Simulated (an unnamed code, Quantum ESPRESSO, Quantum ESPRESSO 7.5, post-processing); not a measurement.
# 1T-MgBr2, layer by layer

Wanted: polarisability and band edges of 1T-MgBr2, layer by layer.

Calculated with Quantum ESPRESSO 7.5; plane-wave DFT, LDA, GBRV ultrasoft pseudopotentials (geometry by the unnamed code with PAW datasets; geometry under PBE and PBE-D3(BJ)).

Report form: the programs' logs are mostly left out.

### 1. The structure

The cell holds 3 atoms: 2 Br and 1 Mg. Its edges and angles: a = 3.880 Å, b = 3.880 Å, c = 19.476 Å, α = 90.0°, β = 90.0°, γ = 120.0°. It derives from MgBr2. Vacuum lies along c.

### 2. Geometry from the unnamed code, 1 layer

A relaxation in the unnamed code fixes the structure of this slab for the runs on it.

input.yaml reads:

```yaml
crystal:
  lattice:
    - [3.88, 0.0, 0.0]
    - [-1.94, 3.3601785667, 0.0]
    - [0.0, 0.0, 19.476212363]
  atoms:
    - { symbol: Br, position: [0.6666666667, 0.3333333333, 0.4364298274] }
    - { symbol: Mg, position: [0.0, 0.0, 0.5] }
    - { symbol: Br, position: [0.3333333333, 0.6666666667, 0.5635701726] }
kpoints:
  mp_grid: { grid: [6, 6, 1] }
hamiltonian:
  xc: pbe
scf:
  occupations: { method: fermi_dirac, width: 0.05 }
  convergence: { dr2_threshold: 1.0e-08 }
efield:
  axis: 3
  dipole_correction: true
  ramp_position: 0.97
  ramp_width: 0.04
relax:
  f_tol: 0.01
  cell: { fix: [c, alpha, beta] }
output:
  write_potential: true
  write_density: true
  volumetric_format: npy
```

On the command line:

```console
$ dft run input.yaml --threads 4 --pin off --max-ram 8192MiB --backend cpu --events-out ev --progress --plain --runs-dir out
```

The job ended after 4 s (4 threads of Arm Neoverse V1, shared host; peak memory 0.45 GiB; 14 s of CPU time).

The steps of the relaxation:

| step | energy less that of the first step (eV) | largest force component (eV/Å) | pressure (GPa) | volume (Å³) |
| --- | --- | --- | --- | --- |
| 1 | 0.0000 | 1.8762 | 2.38 | 253.92 |
| 2 | -0.4461 | 0.4153 | 0.46 | 255.79 |
| 3 | -0.4742 | 0.0670 | 0.08 | 254.33 |
| 4 | -0.4749 | 0.0032 | 0.01 | 254.10 |
| 5* | -0.4750 | 0.0031 | 0.01 | 254.10 |

Relaxation steps marked * repeat the geometry before them on a plane-wave basis chosen anew for their cell, so energy and pressure can jump there.

Forces are held to the 6 operations that the run works with; a distortion that breaks them can't arise in this run.

| cell as run | before | after | change |
| --- | --- | --- | --- |
| a (Å) | 3.880 | 3.881 | +0.0 % |
| b (Å) | 3.880 | 3.881 | +0.0 % |

The atoms that moved most (Å, along periodic axes as changes of fractional coordinates times the final cell, across vacuum about the mean position):

| atom | dx | dy | dz | length |
| --- | --- | --- | --- | --- |
| Br3 | 0.000 | 0.000 | 0.269 | 0.269 |
| Br1 | 0.000 | 0.000 | -0.269 | 0.269 |

The relaxed structure:

```xyz
3
Lattice="3.8814 0.0000 0.0000 -1.9407 3.3614 0.0000 0.0000 0.0000 19.4762" Properties=species:S:1:pos:R:3
Br    1.9407    1.1205    8.2311
Mg    0.0000    0.0000    9.7381
Br    0.0000    2.2409   11.2451
```

Numbers from this step:

| Item | Value |
| --- | --- |
| free energy | -7494.6862 eV |
| Fermi energy | -1.884 eV |
| gap by band count | 4.770 eV |
| symmetry operations | 6 |
| dipole along the normal | 9.63e-7 e·Å |
| vacuum level at the upper face over a Fermi level inside the gap | 5.002 eV |
| vacuum level at the lower face over a Fermi level inside the gap | 5.002 eV |

### 3. SCF with pw.x, 1 layer: no field

The zero-field run is the reference. tefield and dipfield are on already, so that all runs share k-points and boundary.

Level of this step: plane-wave DFT, LDA, GBRV ultrasoft pseudopotentials (Quantum ESPRESSO 7.5).

n1.f0.in reads:

```
&control
  prefix = 'n1.f0'
  outdir = './out'
  pseudo_dir = './pseudo'
  calculation = 'scf'
  tprnfor = .true.
  tefield = .true.
  dipfield = .true.
/
&system
  ibrav = 0
  nat = 3
  ntyp = 2
  ecutwfc = 40
  ecutrho = 200
  occupations = 'smearing'
  smearing = 'fd'
  degauss = 0.004
  edir = 3
  emaxpos = 0.97
  eopreg = 0.04
  eamp = 0.0
  nbnd = 16
/
&electrons
  conv_thr = 1e-09
  mixing_beta = 0.4
  electron_maxstep = 120
  mixing_mode = 'plain'
/
ATOMIC_SPECIES
  Br  79.9040  br_lda_v1.4.uspp.F.UPF
  Mg  24.3050  mg_lda_v1.4.uspp.F.UPF
CELL_PARAMETERS angstrom
  3.88135694639475 0.00000000000000 -0.00000000000000
  -1.94067847319738 3.36135371673305 0.00000000000000
  -0.00000000000000 0.00000000000000 19.47621236300000
ATOMIC_POSITIONS crystal
  Br  0.666666666667 0.333333333333 0.422622824544
  Mg  -0.000000000000 -0.000000000000 0.499999901540
  Br  0.333333333333 0.666666666667 0.577377273916
K_POINTS automatic
  6 6 1 0 0 0
```

On the command line:

```console
$ OMP_NUM_THREADS=1 mpirun -n 4 pw.x -nk 2 -in n1.f0.in > n1.f0.out
```

This step gave:

```
free energy                          : -2972.8934 eV
Fermi energy                         : -2.544 eV
dipole along the normal              : 0 e·Å
valence top, on the run's zero       : -4.539 eV
conduction bottom, on the run's zero : -0.02107 eV
gap by band count                    : 4.518 eV
```

The run needed 10 iterations to bring the estimated error under 1e-09 Ry; the largest force on any atom, held or free, is 0.33 eV/Å.

### 4. Electrostatic potential, 1 layer

plot_num = 11 writes the bare and Hartree potential. It leaves out exchange and correlation, which fade slowly, so it flattens close to the surface.

n1.f0.pot.in reads:

```
&inputpp
  prefix = 'n1.f0'
  outdir = './out'
  filplot = 'n1.f0.pot.dat'
  plot_num = 11
/
```

On the command line:

```console
$ OMP_NUM_THREADS=1 mpirun -n 4 pp.x -in n1.f0.pot.in > n1.f0.pot.out
```

Numbers from this step:

* slope of the potential above: -3.85e-5 eV/Å
* upper vacuum line continued to the top atoms, over the valence top: 7.623 eV
* slope of the potential below: -6.73e-6 eV/Å
* lower vacuum line continued to the bottom atoms, over the valence top: 7.623 eV
* vacuum level at the upper face over the valence top of the mesh: 7.623 eV
* vacuum level at the lower face over the valence top of the mesh: 7.623 eV

Electrostatic potential energy of an electron, with the sawtooth; zero at the highest filled level of the SCF mesh. The potential energy, planar mean by z:

z (Å), potential energy, planar mean (eV) and a bar from the least value:
```
      0.0       7.62 ##############################
      0.5       7.62 ##############################
      1.0       7.62 ##############################
      1.5       7.62 ##############################
      2.0       7.62 ##############################
      2.5       7.62 ##############################
      3.0       7.62 ##############################
      3.5       7.62 ##############################
      4.0       7.62 ##############################
      4.5       7.62 ##############################
      5.0       7.62 ##############################
      5.5       7.62 ##############################
      6.0       7.59 ##############################
      6.5       7.45 ##############################
      7.0       6.75 ############################
      7.5       3.43 ##################
      8.0       6.78 ############################
      8.5       4.88 ######################
      9.0      -0.27 ########
      9.5      -3.03 
     10.0      -2.82 #
     10.5      -0.33 ########
     11.0       5.48 ########################
     11.5       6.28 ##########################
     12.0       3.72 ###################
     12.5       6.81 ############################
     13.0       7.47 ##############################
     13.5       7.59 ##############################
     14.0       7.62 ##############################
     14.5       7.62 ##############################
     15.0       7.62 ##############################
     15.5       7.62 ##############################
     16.0       7.62 ##############################
     16.5       7.62 ##############################
     17.0       7.62 ##############################
     17.5       7.62 ##############################
     18.0       7.62 ##############################
     18.5       7.62 ##############################
     19.0       7.62 ##############################
```

### 5. SCF with pw.x, 1 layer: field 0.1 V/Å

eamp is the field in Hartree atomic units (1 a.u. = 51.42 V/Å). With dipfield on, it is the field in the vacuum beside an isolated sheet. The run starts from the density of the one before.

n1.f1.in is the input of step 3 with these lines changed:

```diff
@@ -1,3 +1,3 @@
 &control
-  prefix = 'n1.f0'
+  prefix = 'n1.f1'
   outdir = './out'
@@ -21,3 +21,3 @@
   eopreg = 0.04
-  eamp = 0.0
+  eamp = 0.00194469
   nbnd = 16
@@ -29,2 +29,3 @@
   mixing_mode = 'plain'
+  startingpot = 'file'
 /
```

On the command line:

```console
$ cp -r out/n1.f0.save out/n1.f1.save
$ OMP_NUM_THREADS=1 mpirun -n 4 pw.x -nk 2 -in n1.f1.in > n1.f1.out
```

Numbers from this step:

* free energy: -2972.8949 eV
* Fermi energy: -2.538 eV
* dipole along the normal: 0.03156 e·Å
* valence top, on the run's zero: -4.522 eV
* conduction bottom, on the run's zero: -0.008466 eV
* gap by band count: 4.513 eV

### 6. Electrostatic potential, 1 layer

n1.f1.pot.in reads:

```
&inputpp
  prefix = 'n1.f1'
  outdir = './out'
  filplot = 'n1.f1.pot.dat'
  plot_num = 11
/
```

On the command line:

```console
$ OMP_NUM_THREADS=1 mpirun -n 4 pp.x -in n1.f1.pot.in > n1.f1.pot.out
```

Numbers from this step:

* slope of the potential above: 0.09996 eV/Å
* upper vacuum line continued to the top atoms, over the valence top: 7.553 eV
* slope of the potential below: 0.09999 eV/Å
* lower vacuum line continued to the bottom atoms, over the valence top: 7.689 eV

The slope in the vacuum is 0.100 eV/Å for an applied 0.10 V/Å, as it should be.

### 7. Bands along a path, 1 layer: no field

A bands run reads the converged density and follows the path given under K_POINTS.

n1.f0.bands.in is the input of step 5 with these lines changed:

```diff
@@ -1,7 +1,6 @@
 &control
-  prefix = 'n1.f1'
+  prefix = 'n1.f0.bands'
   outdir = './out'
   pseudo_dir = './pseudo'
-  calculation = 'scf'
-  tprnfor = .true.
+  calculation = 'bands'
   tefield = .true.
@@ -21,3 +20,3 @@
   eopreg = 0.04
-  eamp = 0.00194469
+  eamp = 0.0
   nbnd = 16
@@ -25,7 +24,6 @@
 &electrons
-  conv_thr = 1e-09
+  conv_thr = 1e-07
   mixing_beta = 0.4
   electron_maxstep = 120
-  mixing_mode = 'plain'
-  startingpot = 'file'
+  mixing_mode = 'local-TF'
 /
@@ -42,3 +40,7 @@
   Br  0.333333333333 0.666666666667 0.577377273916
-K_POINTS automatic
-  6 6 1 0 0 0
+K_POINTS crystal_b
+4
+  0.0000000000 0.0000000000 0.0000000000 12
+  0.5000000000 0.0000000000 0.0000000000 12
+  0.3333333333 0.3333333333 0.0000000000 12
+  0.0000000000 0.0000000000 0.0000000000 1
```

On the command line:

```console
$ cp -r out/n1.f0.save out/n1.f0.bands.save
$ cp out/n1.f0.xml out/n1.f0.bands.xml
$ OMP_NUM_THREADS=1 mpirun -n 4 pw.x -nk 4 -in n1.f0.bands.in > n1.f0.bands.out
```

Numbers from this step:

* dipole along the normal: 0 e·Å
* valence top, on the run's zero: -4.539 eV
* conduction bottom, on the run's zero: -0.02118 eV
* gap by band count: 4.518 eV

Band numbers count within the set of bands kept for display. The electronic bands at the labelled points (eV, zero at the highest filled level of the SCF mesh; v1 is the highest filled band, c1 the lowest empty one):

| point | v4 | v3 | v2 | v1 | c1 | c2 |
| --- | --- | --- | --- | --- | --- | --- |
| Γ | -0.32 | -0.32 | 0.00 | 0.00 | 4.52 | 5.77 |
| halfway | -1.10 | -0.74 | -0.30 | -0.18 | 5.80 | 6.59 |
| M | -1.10 | -1.07 | -0.51 | -0.38 | 5.23 | 6.61 |
| halfway | -1.66 | -1.23 | -0.64 | -0.45 | 5.82 | 7.40 |
| K | -2.27 | -1.64 | -0.56 | -0.56 | 6.18 | 8.04 |
| halfway | -1.46 | -0.70 | -0.56 | -0.25 | 6.14 | 7.27 |
| Γ | -0.32 | -0.32 | 0.00 | 0.00 | 4.52 | 5.77 |

Along this path the valence top lies at Γ and the conduction bottom at Γ.

### 8. Polarisability from the dipole between 0 and 0.1 V/A, 1 layer

Numbers from this step:

```
change of slope in the vacuum : 0.10000 eV/Å
polarisability a cell         : 4.545 Å³
sheet polarisability 4πα/A    : 4.378 Å
```

Table of change of the potential energy, second field less first by z:

| z (Å) | change of the potential energy, second field less first (eV) |
| --- | --- |
| 0.0 | -0.377 |
| 0.5 | -0.705 |
| 1.0 | -0.655 |
| 1.5 | -0.605 |
| 2.0 | -0.555 |
| 2.5 | -0.505 |
| 3.0 | -0.455 |
| 3.5 | -0.405 |
| 4.0 | -0.355 |
| 4.5 | -0.305 |
| 5.0 | -0.255 |
| 5.5 | -0.205 |
| 6.0 | -0.157 |
| 6.5 | -0.111 |
| 7.0 | -0.0722 |
| 7.5 | -0.0471 |
| 8.0 | -0.0350 |
| 8.5 | -0.0286 |
| 9.0 | -0.0222 |
| 9.5 | -0.00869 |
| 10.0 | 0.00948 |
| 10.5 | 0.0224 |
| 11.0 | 0.0285 |
| 11.5 | 0.0350 |
| 12.0 | 0.0474 |
| 12.5 | 0.0735 |
| 13.0 | 0.113 |
| 13.5 | 0.159 |
| 14.0 | 0.208 |
| 14.5 | 0.258 |
| 15.0 | 0.307 |
| 15.5 | 0.357 |
| 16.0 | 0.407 |
| 16.5 | 0.457 |
| 17.0 | 0.507 |
| 17.5 | 0.557 |
| 18.0 | 0.607 |
| 18.5 | 0.657 |
| 19.0 | 0.498 |

### 9. Relaxation with the unnamed code, 2 layers

Level of this step: plane-wave DFT, PBE-D3(BJ), unnamed-code PAW (unnamed code).

System of this step: 1T-MgBr2, 2 layers, AA stacking. The cell holds 6 atoms: 4 Br and 2 Mg. Cell: a = 3.880 Å, b = 3.880 Å, c = 25.252 Å, α = 90.0°, β = 90.0°, γ = 120.0°. It derives from MgBr2. Vacuum lies along c.

input.yaml, the sections that differ from step 2:

```yaml
crystal:
  lattice:
    - [3.88, 0.0, 0.0]
    - [-1.94, 3.3601785667, 0.0]
    - [0.0, 0.0, 25.252424726]
  atoms:
    - { symbol: Br, position: [0.6666666667, 0.3333333333, 0.33660134] }
    - { symbol: Mg, position: [0.0, 0.0, 0.3856305399] }
    - { symbol: Br, position: [0.3333333333, 0.6666666667, 0.4346597399] }
    - { symbol: Br, position: [0.6666666667, 0.3333333333, 0.5653402601] }
    - { symbol: Mg, position: [0.0, 0.0, 0.6143694601] }
    - { symbol: Br, position: [0.3333333333, 0.6666666667, 0.66339866] }
hamiltonian:
  xc: pbe
  dispersion: d3bj
# kpoints, scf, efield, relax, output: as in step 2
```

On the command line:

```console
$ dft run input.yaml --threads 4 --pin off --max-ram 8192MiB --backend cpu --events-out ev --progress --plain --runs-dir out
```

Elapsed: 11 s, on 4 threads; peak memory 0.56 GiB; 40 s of CPU time.

Relaxation path:

| step | energy less that of the first step (eV) | largest force component (eV/Å) | pressure (GPa) | volume (Å³) |
| --- | --- | --- | --- | --- |
| 1 | 0.0000 | 1.8070 | 3.14 | 329.23 |
| 2 | -0.7928 | 0.3520 | 0.39 | 330.56 |
| 3 | -0.8610 | 0.0808 | -0.06 | 327.23 |
| 4 | -0.8764 | 0.0449 | -0.15 | 322.24 |
| 5 | -0.8784 | 0.0513 | 0.10 | 319.20 |
| 6 | -0.8792 | 0.0015 | 0.00 | 319.46 |
| 7* | -0.8788 | 0.0015 | 0.00 | 319.46 |

Relaxation steps marked * repeat the geometry before them on a plane-wave basis chosen anew for their cell, so energy and pressure can jump there.

Forces are held to the 6 operations that the run works with; a distortion that breaks them can't arise in this run.

| cell as run | before | after | change |
| --- | --- | --- | --- |
| a (Å) | 3.880 | 3.822 | -1.5 % |
| b (Å) | 3.880 | 3.822 | -1.5 % |

The atoms that moved most (Å, along periodic axes as changes of fractional coordinates times the final cell, across vacuum about the mean position):

| atom | dx | dy | dz | length |
| --- | --- | --- | --- | --- |
| Br6 | 0.000 | 0.000 | 0.539 | 0.539 |
| Br1 | 0.000 | 0.000 | -0.539 | 0.539 |
| Mg5 | 0.000 | 0.000 | 0.260 | 0.260 |
| Mg2 | 0.000 | 0.000 | -0.260 | 0.260 |
| Br4 | 0.000 | 0.000 | -0.013 | 0.013 |
| Br3 | 0.000 | 0.000 | 0.013 | 0.013 |

The relaxed structure:

```cif
data_structure
_symmetry_space_group_name_H-M 'P 1'
_symmetry_Int_Tables_number 1
_cell_length_a 3.8220
_cell_length_b 3.8220
_cell_length_c 25.2524
_cell_angle_alpha 90.000
_cell_angle_beta 90.000
_cell_angle_gamma 120.000
_cell_volume 319.46
loop_
_atom_site_label
_atom_site_type_symbol
_atom_site_fract_x
_atom_site_fract_y
_atom_site_fract_z
_atom_site_occupancy
Br1 Br 0.66667 0.33333 0.31526 1
Mg2 Mg 0.00000 0.00000 0.37532 1
Br3 Br 0.33333 0.66667 0.43518 1
Br4 Br 0.66667 0.33333 0.56482 1
Mg5 Mg 0.00000 0.00000 0.62468 1
Br6 Br 0.33333 0.66667 0.68474 1
```

Read from the output:

```
free energy                                                      : -14990.6867 eV
Fermi energy                                                     : -2.76e-4 eV
gap by band count                                                : 4.684 eV
dipole along the normal                                          : -3.31e-7 e·Å
vacuum level at the upper face over a Fermi level inside the gap : 4.943 eV
vacuum level at the lower face over a Fermi level inside the gap : 4.943 eV
```

### 10. SCF with pw.x, 2 layers: no field

Level of this step: plane-wave DFT, LDA, GBRV ultrasoft pseudopotentials (Quantum ESPRESSO 7.5).

n2.f0.in reads:

```
&control
  prefix = 'n2.f0'
  outdir = './out'
  pseudo_dir = './pseudo'
  calculation = 'scf'
  tprnfor = .true.
  tefield = .true.
  dipfield = .true.
/
&system
  ibrav = 0
  nat = 6
  ntyp = 2
  ecutwfc = 40
  ecutrho = 200
  occupations = 'smearing'
  smearing = 'fd'
  degauss = 0.004
  edir = 3
  emaxpos = 0.97
  eopreg = 0.04
  eamp = 0.0
  nbnd = 28
/
&electrons
  conv_thr = 1e-09
  mixing_beta = 0.4
  electron_maxstep = 120
  mixing_mode = 'plain'
/
ATOMIC_SPECIES
  Br  79.9040  br_lda_v1.4.uspp.F.UPF
  Mg  24.3050  mg_lda_v1.4.uspp.F.UPF
CELL_PARAMETERS angstrom
  3.82200404649682 0.00000000000000 0.00000000000000
  -1.91100202324841 3.30995259763317 0.00000000000000
  0.00000000000000 0.00000000000000 25.25242472600000
ATOMIC_POSITIONS crystal
  Br  0.666666666667 0.333333333333 0.315264805390
  Mg  -0.000000000000 -0.000000000000 0.375316150438
  Br  0.333333333333 0.666666666667 0.435183316010
  Br  0.666666666667 0.333333333333 0.564816682661
  Mg  0.000000000000 0.000000000000 0.624683849666
  Br  0.333333333333 0.666666666667 0.684735195836
K_POINTS automatic
  6 6 1 0 0 0
```

On the command line:

```console
$ OMP_NUM_THREADS=1 mpirun -n 4 pw.x -nk 2 -in n2.f0.in > n2.f0.out
```

This step gave:

```
free energy                          : -5945.9412 eV
Fermi energy                         : 0.3778 eV
dipole along the normal              : 2.08e-5 e·Å
valence top, on the run's zero       : -2.645 eV
conduction bottom, on the run's zero : 1.738 eV
gap by band count                    : 4.383 eV
```

### 11. Electrostatic potential, 2 layers

n2.f0.pot.in reads:

```
&inputpp
  prefix = 'n2.f0'
  outdir = './out'
  filplot = 'n2.f0.pot.dat'
  plot_num = 11
/
```

On the command line:

```console
$ OMP_NUM_THREADS=1 mpirun -n 4 pp.x -in n2.f0.pot.in > n2.f0.pot.out
```

Read from the output:

```
slope of the potential above                                          : -1.33e-4 eV/Å
upper vacuum line continued to the top atoms, over the valence top    : 7.527 eV
slope of the potential below                                          : -9.36e-6 eV/Å
lower vacuum line continued to the bottom atoms, over the valence top : 7.527 eV
vacuum level at the upper face over the valence top of the mesh       : 7.527 eV
vacuum level at the lower face over the valence top of the mesh       : 7.527 eV
```

### 12. Ground state, 2 layers: field 0.1 V/Å

n2.f1.in is the input of step 10 with these lines changed:

```diff
@@ -1,3 +1,3 @@
 &control
-  prefix = 'n2.f0'
+  prefix = 'n2.f1'
   outdir = './out'
@@ -21,3 +21,3 @@
   eopreg = 0.04
-  eamp = 0.0
+  eamp = 0.00194469
   nbnd = 28
@@ -29,2 +29,3 @@
   mixing_mode = 'plain'
+  startingpot = 'file'
 /
```

On the command line:

```console
$ cp -r out/n2.f0.save out/n2.f1.save
$ OMP_NUM_THREADS=1 mpirun -n 4 pw.x -nk 2 -in n2.f1.in > n2.f1.out
```

This step gave:

| Quantity | Value |
| --- | --- |
| free energy | -5945.9443 eV |
| Fermi energy | 0.3944 eV |
| dipole along the normal | 0.06142 e·Å |
| valence top, on the run's zero | -2.546 eV |
| conduction bottom, on the run's zero | 1.736 eV |
| gap by band count | 4.282 eV |

### 13. Potential by pp.x, 2 layers

n2.f1.pot.in reads:

```
&inputpp
  prefix = 'n2.f1'
  outdir = './out'
  filplot = 'n2.f1.pot.dat'
  plot_num = 11
/
```

On the command line:

```console
$ OMP_NUM_THREADS=1 mpirun -n 4 pp.x -in n2.f1.pot.in > n2.f1.pot.out
```

This step gave:

| Property | Result |
| --- | --- |
| slope of the potential above | 0.09987 eV/Å |
| upper vacuum line continued to the top atoms, over the valence top | 7.472 eV |
| slope of the potential below | 0.09999 eV/Å |
| lower vacuum line continued to the bottom atoms, over the valence top | 7.417 eV |

The slope in the vacuum is 0.100 eV/Å for an applied 0.10 V/Å, as it should be.

(Continued in part 2 of 2.)

[Logs are printed without paths, hosts, clocks, repeated set-up lines and the standing remarks that a program may print on its own settings, such as how far it seeks lower states.]

[Hosts, paths, dates, database ids (printed as entryN), source tags and the programs' standing remarks are cut or masked in the printed files.]

[Maps of the electrostatic potential energy from the unnamed code leave out the sawtooth potential of an applied field or a dipole correction, so their vacuum need not be flat; planar profiles and work functions include it.]
